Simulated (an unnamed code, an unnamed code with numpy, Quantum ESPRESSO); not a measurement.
# NaLaTe2 (invented, started as CuAu-ordered zincblende): band edges in two programs, part 2 of 2

Wanted: the same band-edge quantities of NaLaTe2 (invented, started as CuAu-ordered zincblende) from two programs at one cell.

Quantum ESPRESSO 7.5 and the unnamed code; DFT PBEsol, scalar-relativistic, plane waves, GBRV ultrasoft pseudopotentials (the session's first sound run).

So far, gap on the ground-state mesh (eV): step 2 (ground state, Quantum ESPRESSO) 2.18; step 7 (bands over the whole zone, the unnamed code, PBEsol) 2.11; step 8 (effective masses, the unnamed code, PBEsol) 2.11.

## Step 10: Deformation potentials, the unnamed code

This step gave:

* modulus for uniform scaling (Voigt): 18.5 GPa
* conduction volume potential: 2.339 eV, from the deepest semicore band
* valence volume potential: 2.509 eV, from the deepest semicore band
* longitudinal constants: 24.2, 24.2, 18.8 GPa, along x, y and z of the run's Cartesian frame, ions relaxed
* effective acoustic potentials: 2.39, 3.45 eV, electrons and holes, as the scattering model takes them: the volume part, with a shear part where a uniaxial potential or b and d were obtained; below cubic symmetry the r.m.s. over the strain directions that were run, each counted once
* bulk modulus: 18.1 GPa
* volume deformation potential of the gap: -0.17 eV, dE_gap/dlnV
* pressure coefficient of the gap: 42.4 meV/GPa

Central differences at +-0.005; hydro per unit volume strain; mean over a degenerate set; potential at the nuclei: smooth potential under a Gaussian of 0.2 Å, mean over atoms; neither reference gives absolute potentials. Deformation, by row:

```
strain        band     point  kx (Å⁻¹)  ky (Å⁻¹)  kz (Å⁻¹)  dE/d(strain), from the electrostatic potential at the nuclei (eV)  the same from the deepest semicore band (eV)  lowest branch less the mean (eV)  highest branch less the mean (eV)
 hydro  conduction         Γ         0         0         0                                                              0.757                                         2.339                                 -                                  -
 hydro  conduction  Γ-M 0.76     -0.48     -0.48         0                                                              1.159                                         2.741                                 -                                  -
 hydro     valence         Z         0         0    -0.435                                                              0.927                                         2.509                                 0                                  0
    xx  conduction         Γ         0         0         0                                                              0.975                                         2.342                                 -                                  -
    xx  conduction  Γ-M 0.76     -0.48     -0.48         0                                                              0.832                                         2.198                                 -                                  -
    xx     valence         Z         0         0    -0.435                                                              0.426                                         1.793                            -2.133                              2.133
    zz  conduction         Γ         0         0         0                                                              0.354                                         2.437                                 -                                  -
    zz  conduction  Γ-M 0.76     -0.48     -0.48         0                                                              1.811                                         3.895                                 -                                  -
    zz     valence         Z         0         0    -0.435                                                              1.916                                             4                                 0                                  0
```

One per cent more volume, by uniform scaling, moves the gap of 2.11 eV by -2 meV.

## Step 11: Zone-centre phonons and dielectric response, the unnamed code

Polar scattering is set by the two dielectric constants and the longitudinal optical modes, which linear response at the zone centre gives.

This step: DFT PBEsol, scalar-relativistic, plane waves, PAW; PAW set soft_1 (unnamed code).

File input.yaml:

```yaml
crystal:
  lattice:
    - [4.990929719, 0.0, 0.0]
    - [0.0, 4.990929719, 0.0]
    - [0.0, 0.0, 7.228454921]
  atoms:
    - { symbol: Na, position: [0.0, 0.0, 0.0] }
    - { symbol: La, position: [0.5, 0.5, 0.5] }
    - { symbol: Te, position: [0.0, 0.5, 0.2543341028] }
    - { symbol: Te, position: [0.5, 0.0, 0.7456658972] }
kpoints:
  mp_grid: { grid: [6, 6, 4] }
hamiltonian:
  xc: pbesol
  pseudopotentials: { kind: paw, paw: { folder: soft_1 }, xc_functional: pbe }
scf:
  occupations: { method: fixed }
output:
  eigenvalues: true
phonons:
  method: dfpt
  dielectric: true
  rigid_motions: translations
```

Started as:

```
dft run input.yaml --threads 4 --pin off --max-ram 9216MiB --backend cpu --events-out ev --progress --plain --runs-dir out
```

It took 2.2 min on 4 threads of Arm Neoverse V2, shared host; peak memory 2.2 GiB.

This step gave:

```yaml
vbm_k: 0, 0, -0.5
cbm_k: 0, 0, 0
point_group: -42m
```

ε∞:

```
5.07 0.00 0.00
0.00 5.07 0.00
0.00 0.00 4.33
```

ε₀ (ions relaxed, fixed cell):

```
7.96 0.00 0.00
0.00 7.96 0.00
0.00 0.00 6.61
```

Born charge (rows field, columns displacement) (e), principal values of the symmetric part by kind of site:

```
atom  atoms with these values    low  middle   high   mean
 Na1                        1   0.98    0.98   1.47   1.14
 La2                        1   1.93    3.36   3.36   2.88
 Te3                        2  -3.13   -1.70  -1.20  -2.01
```

In full for Na1:

```
0.98 0.00 0.00
0.00 0.98 0.00
0.00 0.00 1.47
```

The ions raise the dielectric constant from 4.83 to 7.51, as means over the axes. At Γ itself the modes leave out the LO-TO term; with it the longitudinal polar modes lie above their transverse partners.

## Step 12: Outcome

| Property | Result |
| --- | --- |
| gap | 2.18 (Quantum ESPRESSO), 2.11 (unnamed code) eV |
| electron conductivity mass | 0.583 (Quantum ESPRESSO), 0.693 (unnamed code) mₑ |
| Seebeck, n-type 1e19 cm⁻³, 300 K | -294 (Quantum ESPRESSO), -266 (unnamed code) µV/K |
| Seebeck, p-type 1e19 cm⁻³, 300 K | 408 (Quantum ESPRESSO), 408 (unnamed code) µV/K |
| volume deformation potential of the gap | -0.09 (Quantum ESPRESSO), -0.17 (unnamed code) eV |
| pressure coefficient of the gap | 42.9 (Quantum ESPRESSO), 42.4 (unnamed code) meV/GPa |
| bulk modulus | 18.3 (Quantum ESPRESSO), 18.1 (unnamed code) GPa |

In words: The gaps differ by 65 meV. Among the quantities of the table that exceed 0.2 in their units, and the masses, the largest relative difference is in the electron conductivity mass (16 %), and the median over these 6 is 2.2 %. The programs use different potentials, which explains part of the differences. Potentials of a single edge depend on each program's reference level, so only differences of edges are ranked here. The runs shown took CPU time: 12 min in the unnamed code, on shared hosts. The structure was relaxed in Quantum ESPRESSO beforehand. The strained runs behind the potentials are not shown. Semilocal functionals usually give gaps that are too small, and light masses that are too light along with them. Spin–orbit coupling is left out, which can shift and split bands of the heavier elements. The structure was built on a prototype and is not known to exist; its stability against other structures was not tested. The PAW files were made for PBE, whichever functional acts on the valence electrons. Below cubic symmetry pressure strains the axes unequally, so the pressure coefficient is built from the potentials along the axes and differs from −a/B.

[Launcher and loader lines and one remark on files are left out of these logs.]

[Logs are printed without paths, hosts, clocks, repeated set-up lines and the standing remarks that a program may print on its own settings, such as how far it seeks lower states.]

[Hosts, paths, dates, database ids (printed as entryN), source tags and the programs' standing remarks are cut or masked in the printed files.]
